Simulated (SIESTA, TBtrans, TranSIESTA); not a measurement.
# Green-function transport: W chain with one bond drawn out by 0.9 Å, part 2 of 5

Aim: the current through W chain with one bond drawn out by 0.9 Å as the bias grows, with the potential solved under bias. The current runs along the third cell vector; the first and last atoms are layers of the leads.

SIESTA 5.4.2, TranSIESTA 5.4.2 and TBtrans 5.4.2; PBE, numerical atomic orbitals (DZP), PseudoDojo norm-conserving files converted to PSML; Green functions with half-infinite leads (the session's first sound run).

So far. Step 2 (The electrode): SIESTA lists orbital radii in bohr. The longest on the lead's atoms, 6.68 bohr, is 3.54 Å, so two such orbitals overlap up to 7.07 Å; the nearest atoms of layers two apart are 11.25 Å apart. The projectors of the pseudopotentials let the Hamiltonian reach a little farther than the overlap. Step 3 (The junction at zero bias): The open region is not held to a fixed charge; it ends 0.0062 electron over neutrality, which is small.

**4. T(E) at 0 V**

This step: PBE, numerical atomic orbitals (DZP), PseudoDojo norm-conserving files converted to PSML; open system by non-equilibrium Green functions (TBtrans 5.4.2).

With the Hamiltonian fixed, the transmission follows on an energy grid along the real axis; no further self-consistency is needed.

File TBT.fdf:

```
TS.Voltage 0 eV
%block TBT.k
  1 0 0 0.0
  0 1 0 0.0
  0 0 1 0.0
%endblock TBT.k
%block TBT.Contour.line
  from -2.0125 eV to 2.0125 eV
  delta 0.025 eV
  method mid-rule
%endblock TBT.Contour.line
TBT.T.Bulk true
TBT.DOS.Gf true
TBT.T.Eig 3
TBT.Elecs.Eta 0.0001 eV
TBT.DOS.A true
TBT.Current.Orb true
%include DEV.fdf
```

Started as:

```bash
OMP_NUM_THREADS=1 mpirun -n 2 tbtrans TBT.fdf > main.tbt0.out
```

Log:

```text
[set-up: chosen lines alone; mixer, timer, moment and ruler lines and repeats of a warning are left out throughout]
                           *  WELCOME TO TBtrans  *
reinit: Reading from file TBT.fdf
reinit: System Label: DEV
tbt: Number of transport k-points = 1
tbt: Electronic temperature (reference)             =  300.0000 K
tbt: No applied bias
tbt:           >> Electrodes <<
tbt: >> Left
tbt:   Chemical shift                               =    0.000000 eV
tbt:   Electronic temperature                       =  300.000000 K
tbt:   Electrode self-energy imaginary Eta          =  0.1000E-03 eV
tbt: >> Right
tbt:   Chemical shift                               =    0.000000 eV
tbt:   Electronic temperature                       =  300.000000 K
tbt:   Electrode self-energy imaginary Eta          =  0.1000E-03 eV
ts:              >> TBtrans contour <<
 Left principal cell is perfect!
 Right principal cell is perfect!
Region (4): [A]-device
  [ 5 -- 8 ]
  [ 1 -- 4 ]
  [ 5 -- 7 ]
  [ 9 -- 12 ]
  [ 6 -- 8 ]
Region (3): [TRI] device region
tbt: [memory] sum of electrode and sparse: 1.098 MB
tbt: Estimated file size of DEV.TBT.nc: 3.129 MB
[...]
Currents (ensure entire Fermi function window):
Left -> Right, V [V] / I [A]:  0.00000     V /  0.00000     A
Left -> Right, V [V] / P [W]:  0.00000     V /  0.00000     W
```

The job ended after 4.9 s (2 MPI ranks of Intel Xeon Platinum 8559C (Emerald Rapids), shared host; peak memory 0.18 GiB).

Numbers from this step:

* transmission at the Fermi level: 2.016
* open channels of the lead: 5.998
* conductance: 2.013 G₀
* thermopower: 0.2192 μV/K

One spin. The transmission by energy, zero at the Fermi level:

| energy (eV) | transmission |
| --- | --- |
| -2.000 | 1.18 |
| -1.800 | 1.24 |
| -1.600 | 1.31 |
| -1.400 | 1.37 |
| -1.200 | 1.43 |
| -1.000 | 1.48 |
| -0.800 | 1.53 |
| -0.600 | 1.62 |
| -0.400 | 1.80 |
| -0.200 | 1.98 |
| -0.025 | 2.02 |
| 0.000 | 2.02 |
| 0.200 | 1.98 |
| 0.400 | 1.94 |
| 0.600 | 1.91 |
| 0.800 | 1.91 |
| 1.000 | 1.91 |
| 1.200 | 1.93 |
| 1.400 | 1.95 |
| 1.600 | 1.96 |
| 1.800 | 1.93 |
| 2.000 | 1.85 |

Mulliken DOS an atom, one spin over height of the atomic layer and energy from the Fermi level.

Ten even steps from '_' (0.27 states/eV) to '@' (2.02 states/eV), each cell a mean:
```
........
%%::::%%
@@----@@
%%----%%
**====**
========
::++++::
..++++..
__****__
__####__
__%%%%__
--@@@@--
**@@@@**
%%####%%
++====++
__::::__
__::::__
__::::__
..::::..
..::::..
::::::::
::::::::
```
Columns: height of the atomic layer (Å) from 10.1 to 17.8 (not evenly spaced); rows upwards: energy from the Fermi level (eV) from -2 to 2.

One spin. Open channels of the lead against energy, zero at the Fermi level:

| energy (eV) | open channels of the lead |
| --- | --- |
| -2.000 | 4.00 |
| -1.800 | 4.00 |
| -1.600 | 4.00 |
| -1.400 | 4.00 |
| -1.200 | 4.00 |
| -1.000 | 4.00 |
| -0.800 | 4.00 |
| -0.600 | 6.00 |
| -0.400 | 6.00 |
| -0.200 | 6.00 |
| 0.000 | 6.00 |
| 0.200 | 6.00 |
| 0.400 | 6.00 |
| 0.600 | 6.00 |
| 0.800 | 6.00 |
| 1.000 | 6.00 |
| 1.200 | 6.00 |
| 1.400 | 6.00 |
| 1.600 | 6.00 |
| 1.800 | 5.99 |
| 2.000 | 4.00 |

One spin; device region. Table of density of states, device by energy, zero at the Fermi level; read off at these points:

| energy (eV) | density of states, device (states/eV) |
| --- | --- |
| -2.00 | 2.96 |
| -1.90 | 2.93 |
| -1.80 | 2.87 |
| -1.70 | 2.79 |
| -1.60 | 2.69 |
| -1.50 | 2.59 |
| -1.40 | 2.48 |
| -1.30 | 2.38 |
| -1.20 | 2.27 |
| -1.10 | 2.17 |
| -1.00 | 2.08 |
| -0.90 | 2.00 |
| -0.80 | 1.92 |
| -0.70 | 3.43 |
| -0.60 | 5.48 |
| -0.50 | 6.53 |
| -0.40 | 6.96 |
| -0.38 | 6.97 |
| -0.30 | 6.83 |
| -0.20 | 6.34 |
| -0.10 | 5.69 |
| 0.00 | 5.04 |
| 0.10 | 4.48 |
| 0.20 | 4.06 |
| 0.30 | 3.77 |
| 0.40 | 3.62 |
| 0.50 | 3.56 |
| 0.60 | 3.59 |
| 0.70 | 3.69 |
| 0.80 | 3.84 |
| 0.90 | 4.04 |
| 1.00 | 4.27 |
| 1.10 | 4.53 |
| 1.20 | 4.81 |
| 1.30 | 5.12 |
| 1.40 | 5.44 |
| 1.50 | 5.75 |
| 1.60 | 6.00 |
| 1.65 | 6.05 |
| 1.70 | 5.98 |
| 1.80 | 4.52 |
| 1.90 | 2.18 |
| 2.00 | 2.24 |

Table of eigenchannel transmission by energy, zero at the Fermi level:

| energy (eV) | channel 1 | channel 2 = channel 3 |
| --- | --- | --- |
| -2.000 | 0.957 | 0.0948 |
| -1.800 | 0.969 | 0.114 |
| -1.600 | 0.976 | 0.134 |
| -1.400 | 0.980 | 0.155 |
| -1.200 | 0.982 | 0.176 |
| -1.000 | 0.983 | 0.196 |
| -0.800 | 0.984 | 0.215 |
| -0.600 | 0.986 | 0.234 |
| -0.400 | 0.988 | 0.251 |
| -0.200 | 0.990 | 0.268 |
| 0.000 | 0.993 | 0.283 |
| 0.200 | 0.995 | 0.298 |
| 0.400 | 0.997 | 0.313 |
| 0.600 | 0.998 | 0.328 |
| 0.800 | 0.999 | 0.342 |
| 1.000 | 1.000 | 0.357 |
| 1.200 | 1.000 | 0.373 |
| 1.400 | 1.000 | 0.389 |
| 1.600 | 0.999 | 0.403 |
| 1.800 | 0.999 | 0.410 |
| 2.000 | 1.000 | 0.380 |

The conductance is 2.01 G0. The largest eigenchannels at the Fermi level pass 0.99, 0.28 and 0.28; of T(E_F) = 2.02, 0.46 runs in channels that were not listed. By hand: With G0 = 2e²/h = 77.48 µS, G = 2.01 × 77.48 µS = 156 µS, a resistance of 6.41 kΩ.

**5. The open system under bias, bias -0.3 V**

This step: PBE, numerical atomic orbitals (DZP), PseudoDojo norm-conserving files converted to PSML; open system by non-equilibrium Green functions (TranSIESTA 5.4.2).

The lower lead's level is set to -0.15 eV and the upper one's to +0.15 eV. The run starts from the density of the voltage before, since a large jump in bias often fails to converge.

File DEV.fdf:

```
SystemLabel DEV
NumberOfAtoms 12
NumberOfSpecies 1
%block ChemicalSpeciesLabel
  1 74 W
%endblock ChemicalSpeciesLabel
LatticeConstant 1.0 Ang
%block LatticeVectors
  9.000000 0.000000 0.000000
  0.000000 9.000000 0.000000
  0.000000 0.000000 27.900000
%endblock LatticeVectors
AtomicCoordinatesFormat Ang
%block AtomicCoordinatesAndAtomicSpecies
  4.500000 4.500000 1.125000 1
  4.500000 4.500000 3.375000 1
  4.500000 4.500000 5.625000 1
  4.500000 4.500000 7.875000 1
  4.500000 4.500000 10.125000 1
  4.500000 4.500000 12.375000 1
  4.500000 4.500000 15.525000 1
  4.500000 4.500000 17.775000 1
  4.500000 4.500000 20.025000 1
  4.500000 4.500000 22.275000 1
  4.500000 4.500000 24.525000 1
  4.500000 4.500000 26.775000 1
%endblock AtomicCoordinatesAndAtomicSpecies
XC.Functional GGA
XC.Authors PBE
PAO.BasisSize DZP
PAO.EnergyShift 0.01 Ry
PAO.SplitNorm 0.15
Mesh.Cutoff 300 Ry
ElectronicTemperature 300 K
Spin non-polarized
MaxSCFIterations 120
SCF.MustConverge true
SCF.DM.Tolerance 0.002
SCF.H.Tolerance 0.03 eV
TS.SCF.DM.Tolerance 0.0001
TS.SCF.H.Tolerance 3.675e-04 Ry
SCF.Mixer.Method Pulay
SCF.Mixer.Weight 0.1
SCF.Mixer.History 4
WriteMullikenPop 1
%block kgrid.MonkhorstPack
  1 0 0 0.0
  0 1 0 0.0
  0 0 6 0.0
%endblock kgrid.MonkhorstPack
%block TS.Elecs
  Left
  Right
%endblock TS.Elecs
%block TS.Elec.Left
  HS ELEC.TSHS
  chemical-potential Left
  semi-inf-direction -A3
  electrode-position 1
  bulk true
  Eta 0.0001 eV
  Out-of-core true
  tbt.Out-of-core false
%endblock TS.Elec.Left
%block TS.Elec.Right
  HS ELEC.TSHS
  chemical-potential Right
  semi-inf-direction +A3
  electrode-position end -1
  bulk true
  Eta 0.0001 eV
  Out-of-core true
  tbt.Out-of-core false
%endblock TS.Elec.Right
%block TS.ChemPots
  Left
  Right
%endblock TS.ChemPots
%block TS.ChemPot.Left
  mu V/2
  contour.eq
    begin
      C-Left
      T-Left
    end
%endblock TS.ChemPot.Left
%block TS.Contour.C-Left
  part circle
  from -100.0 eV + V/2 to -10 kT + V/2
  points 40
  method g-legendre
%endblock TS.Contour.C-Left
%block TS.Contour.T-Left
  part tail
  from prev to inf
  points 10
  method g-fermi
%endblock TS.Contour.T-Left
%block TS.ChemPot.Right
  mu -V/2
  contour.eq
    begin
      C-Right
      T-Right
    end
%endblock TS.ChemPot.Right
%block TS.Contour.C-Right
  part circle
  from -100.0 eV - V/2 to -10 kT - V/2
  points 40
  method g-legendre
%endblock TS.Contour.C-Right
%block TS.Contour.T-Right
  part tail
  from prev to inf
  points 10
  method g-fermi
%endblock TS.Contour.T-Right
TS.Elecs.Neglect.Principal true
TS.Contours.Eq.Pole 2.5 eV
%block TS.Contours.nEq
  neq
%endblock TS.Contours.nEq
%block TS.Contour.nEq.neq
  part line
  from -|V|/2 - 5 kT to |V|/2 + 5 kT
  delta 0.02 eV
  method mid-rule
%endblock TS.Contour.nEq.neq
SaveElectrostaticPotential true
DM.UseSaveDM true
SolutionMethod transiesta
TS.Voltage -0.3 eV
TS.SCF.dQ.Converge false
TS.Contours.nEq.Eta 0.005 eV
```

Started as:

```bash
OMP_NUM_THREADS=1 mpirun -n 2 siesta DEV.fdf > main.scf-0.3.out
```

Log:

```text
[set-up: chosen lines alone; mixer, timer, moment and ruler lines and repeats of a warning are left out throughout]
                           *  WELCOME TO SIESTA  *
reinit: Reading from file DEV.fdf
reinit: System Label: DEV
Semicore shell(s) with  8 electrons included in the valence for W
# WARNING: This information might be incomplete!
siesta: System type = chain
initatomlists: Number of atoms, orbitals, and projectors:     12   228   384
redata: Spin configuration                          = none
redata: Mesh Cutoff                                 =   300.0000 Ry
redata: Max. number of SCF Iter                     =      120
Total number of electrons:   168.000000
siesta: k-grid: Number of k-points = 4
ts: Voltage                                         =   -0.3000 Volts
ts: Electronic temperature                          =  300.000000 K
ts: Solution method                                 =    BTD
ts:           >> Electrodes <<
ts: >> Left
ts:   Semi-infinite direction for electrode         = negative wrt. E3
ts:   Chemical shift                                =   -0.150000 eV
ts:   Electronic temperature                        =  300.000000 K
ts:   Bulk H, S in electrode region                 =    T
ts: >> Right
ts:   Semi-infinite direction for electrode         = positive wrt. E3
ts:   Chemical shift                                =    0.150000 eV
ts:   Electronic temperature                        =  300.000000 K
ts:   Bulk H, S in electrode region                 =    T
ts:            >> Residual contour <<
ts:    Number of poles                              =   16
ts:    Number of poles                              =   16
ts:          >> Equilibrium contour <<
ts:         >> non-Equilibrium contour <<
 Left principal cell is perfect!
 Right principal cell is perfect!
Attempting to read DM, EDM from TSDE file... Succeeded...
                     *  WELCOME TO TRANSIESTA  *
InitMesh: MESH = 96 x 96 x 300 = 2764800
InitMesh: Mesh cutoff (required, used) =   300.000   314.456 Ry
[...]
transiesta: Charge distribution, target =    168.00000
Total charge                  [Q]  :    168.00635
Device                        [D]  :     54.62613
Left                          [E1] :    54.56965
Left                 / device [C1] :     1.37928
Right                         [E2] :    54.56963
Right                / device [C2] :     1.37928
Other                         [O]  :      1.48239
Excess charge                [dQ]  :  6.35325E-03
ts-q:         D        E1        C1        E2        C2         dQ
ts-q:    54.447    54.570     1.318    54.570     1.412 -0.202E+00
[...]
iscf     Eharris(eV)        E_KS(eV)     FreeEng(eV)     dDmax    Ef(eV) dHmax(eV)
ts-scf:    1   -31876.924190   -31883.480774   -31883.480774  0.206830 -3.739055  6.707139
ts-q:    55.324    54.570     1.485    54.570     1.278  0.708E+00
ts-scf:    2   -31832.598647   -31874.461903   -31874.461903  0.644399 -3.739055 20.437625
ts-q:    54.482    54.570     1.385    54.570     1.384 -0.127E+00
ts-scf:    3   -31883.220605   -31887.026973   -31887.026973  0.479021 -3.739055  4.150395
ts-q:    54.878    54.570     1.383    54.570     1.387  0.270E+00
ts-scf:    4   -31889.887119   -31888.836979   -31888.836979  0.104101 -3.739055  2.357012
ts-q:    54.848    54.570     1.381    54.570     1.384  0.235E+00
ts-scf:    5   -31888.180999   -31888.505691   -31888.505691  0.005685 -3.739055  2.198581
ts-q:    54.587    54.570     1.375    54.570     1.377 -0.398E-01
ts-scf:    6   -31885.241573   -31887.001245   -31887.001245  0.046266 -3.739055  0.422551
ts-q:    54.628    54.570     1.378    54.570     1.378  0.535E-02
ts-scf:    7   -31887.727764   -31887.361398   -31887.361398  0.006777 -3.739055  0.034519
ts-q:    54.630    54.570     1.378    54.570     1.378  0.732E-02
ts-scf:    8   -31887.388611   -31887.374975   -31887.374975  0.002817 -3.739055  0.064711
ts-q:    54.628    54.570     1.379    54.570     1.378  0.621E-02
ts-scf:    9   -31887.399637   -31887.387504   -31887.387504  0.001707 -3.739055  0.018002
ts-q:    54.628    54.570     1.379    54.570     1.378  0.587E-02
ts-scf:   10   -31887.363099   -31887.375279   -31887.375279  0.000812 -3.739055  0.030691
ts-q:    54.631    54.570     1.379    54.570     1.378  0.917E-02
ts-scf:   11   -31887.402618   -31887.388636   -31887.388636  0.000942 -3.739055  0.045677
ts-q:    54.628    54.570     1.379    54.570     1.378  0.585E-02
ts-scf:   12   -31887.349306   -31887.369356   -31887.369356  0.001050 -3.739055  0.027143
ts-q:    54.625    54.570     1.379    54.570     1.377  0.304E-02
ts-scf:   13   -31887.349683   -31887.359875   -31887.359875  0.001878 -3.739055  0.043952
ts-q:    54.627    54.570     1.379    54.570     1.378  0.560E-02
ts-scf:   14   -31887.376552   -31887.367963   -31887.367963  0.001555 -3.739055  0.016646
ts-q:    54.628    54.570     1.379    54.570     1.378  0.578E-02
ts-scf:   15   -31887.366701   -31887.367390   -31887.367390  0.000579 -3.739055  0.013576
ts-q:    54.630    54.570     1.379    54.570     1.377  0.804E-02
ts-scf:   16   -31887.371277   -31887.369057   -31887.369057  0.000758 -3.739055  0.032018
ts-q:    54.628    54.570     1.379    54.570     1.378  0.568E-02
ts-scf:   17   -31887.356890   -31887.363252   -31887.363252  0.000907 -3.739055  0.009347
ts-q:    54.626    54.570     1.379    54.570     1.377  0.456E-02
ts-scf:   18   -31887.356892   -31887.360214   -31887.360214  0.000704 -3.739055  0.018795
ts-q:    54.628    54.570     1.379    54.570     1.378  0.576E-02
ts-scf:   19   -31887.367464   -31887.363708   -31887.363708  0.000753 -3.739055  0.008643
ts-q:    54.628    54.570     1.379    54.570     1.377  0.598E-02
ts-scf:   20   -31887.350985   -31887.357334   -31887.357334  0.000243 -3.739055  0.011642
ts-q:    54.628    54.570     1.379    54.570     1.377  0.574E-02
ts-scf:   21   -31887.362249   -31887.359810   -31887.359810  0.000193 -3.739055  0.002947
ts-q:    54.627    54.570     1.379    54.570     1.377  0.544E-02
ts-scf:   22   -31887.361800   -31887.360850   -31887.360850  0.000203 -3.739055  0.007383
ts-q:    54.628    54.570     1.379    54.570     1.377  0.572E-02
ts-scf:   23   -31887.358816   -31887.359800   -31887.359800  0.000132 -3.739055  0.000627
ts-q:    54.628    54.570     1.379    54.570     1.377  0.562E-02
ts-scf:   24   -31887.356820   -31887.358320   -31887.358320  0.000039 -3.739055  0.000869
SCF Convergence by DM+H criterion
max |DM_out - DM_in|         :     0.0000386136
max |H_out - H_in|      (eV) :     0.0008691403
     Q(TS) - Q(dev)          :     0.0056165813
SCF cycle converged after 24 iterations
[...]
siesta: E_KS(eV) =           -24679.0741
[...]
Max    4.432632    constrained
[...]
Max    4.432632    constrained
[...]
transiesta: Charge distribution, target =    168.00000
Total charge                  [Q]  :    168.00562
Device                        [D]  :     54.62751
Left                          [E1] :    54.56965
Left                 / device [C1] :     1.37902
Right                         [E2] :    54.56963
Right                / device [C2] :     1.37741
Other                         [O]  :      1.48239
Excess charge                [dQ]  :  5.61658E-03
[...]
siesta: Final energy (eV):
siesta:  Band Struct. =   -5258.104666
siesta:       Kinetic =    6727.219985
siesta:       Hartree =   17240.864402
siesta:         Edftu =       0.000000
siesta:       Eso     =       0.000000
siesta:    Ext. field =       0.000000
siesta:         Exch. =   -5035.261357
siesta:         Corr. =    -345.833209
siesta:     Bulk bias =       0.000000
siesta:   Exch.-corr. =   -5381.094566
siesta:  Ion-electron =  -42784.377800
siesta:       Ion-ion =    -481.686079
siesta:       Ekinion =       0.000000
siesta: D3 dispersion =       0.000000
siesta:         Total =  -24679.074058
ts:         E-dN  =       0.131796
ts:     Band Stru =   -1768.863584
ts:       Kinetic =    2246.737135
ts:      Ion-elec =  -45512.179213
ts:         Total =  -31887.358320
siesta:         Fermi =      -3.739055
siesta: Atomic forces (eV/Ang):
siesta:      1    0.000000    0.000000   -0.974970
siesta:      2   -0.000000    0.000000    0.835579
siesta:      3    0.000000    0.000000   -0.108953
siesta:      4   -0.000000    0.000000   -1.480485
siesta:      5    0.000000   -0.000000    4.432632
siesta:      6    0.000000   -0.000000   -1.136968
siesta:      7   -0.000000    0.000000    1.267569
siesta:      8   -0.000000    0.000000   -3.816706
siesta:      9    0.000000    0.000000    0.445000
siesta:     10   -0.000000   -0.000000    0.121730
siesta:     11   -0.000000    0.000000   -0.828727
siesta:     12   -0.000000    0.000000    1.385877
siesta: ----------------------------------------
siesta:    Tot   -0.000000    0.000000    0.141579
[...]
WARNING: BASIS_ENTHALPY and BASIS_HARRIS_ENTHALPY files are deprecated. They will be removed in future releases.
[...]
Mulliken Atomic Populations:
Atom #   charge [q] valence [e]  Species
     1    -0.000504   14.000504  W
     2    -0.003414   14.003414  W
     3     0.003720   13.996280  W
     4    -0.000156   14.000156  W
     5    -0.109880   14.109880  W
     6     0.122608   13.877392  W
     7     0.091629   13.908371  W
     8    -0.110089   14.110089  W
     9     0.001155   13.998845  W
    10     0.003213   13.996787  W
    11    -0.003394   14.003394  W
    12    -0.000505   14.000505  W
--------------------
 Total    -0.005617
[...]
dhscf: Vacuum level (max, mean) =    0.091182   -0.119963 eV
[...]
Job completed
Job completed
```

Elapsed: 59 s, on 2 MPI ranks; peak memory 0.75 GiB.

Numbers from this step:

| Quantity | Value |
| --- | --- |
| excess charge of the open region | 0.00562 e |

Electrostatic, mean over the points within 1.5 Å of the atoms' projections. The potential energy less that at 0 V, bias -0.3 V by z:

| z (Å) | potential energy less that at 0 V, bias -0.3 V (eV) |
| --- | --- |
| 0 | -0.150 |
| 1 | -0.147 |
| 2 | -0.144 |
| 3 | -0.141 |
| 4 | -0.138 |
| 5 | -0.137 |
| 6 | -0.137 |
| 7 | -0.143 |
| 8 | -0.154 |
| 9 | -0.141 |
| 10 | -0.127 |
| 11 | -0.0864 |
| 12 | -0.137 |
| 13 | -0.113 |
| 14 | 0.00224 |
| 15 | 0.120 |
| 16 | 0.126 |
| 17 | 0.0852 |
| 18 | 0.123 |
| 19 | 0.139 |
| 20 | 0.151 |
| 21 | 0.140 |
| 22 | 0.136 |
| 23 | 0.137 |
| 24 | 0.139 |
| 25 | 0.142 |
| 26 | 0.145 |
| 27 | 0.148 |

The open region is not held to a fixed charge; it ends 0.0056 electron over neutrality, which is small.

[end of part 2 of 5]

[Logs are printed without paths, hosts, clocks, repeated set-up lines and the standing remarks that a program may print on its own settings, such as how far it seeks lower states.]

[Hosts, paths, dates, database ids (printed as entryN), source tags and the programs' standing remarks are cut or masked in the printed files.]

[The hand estimate by Mott's formula is printed only where it lies within 25 % of the full integral.]
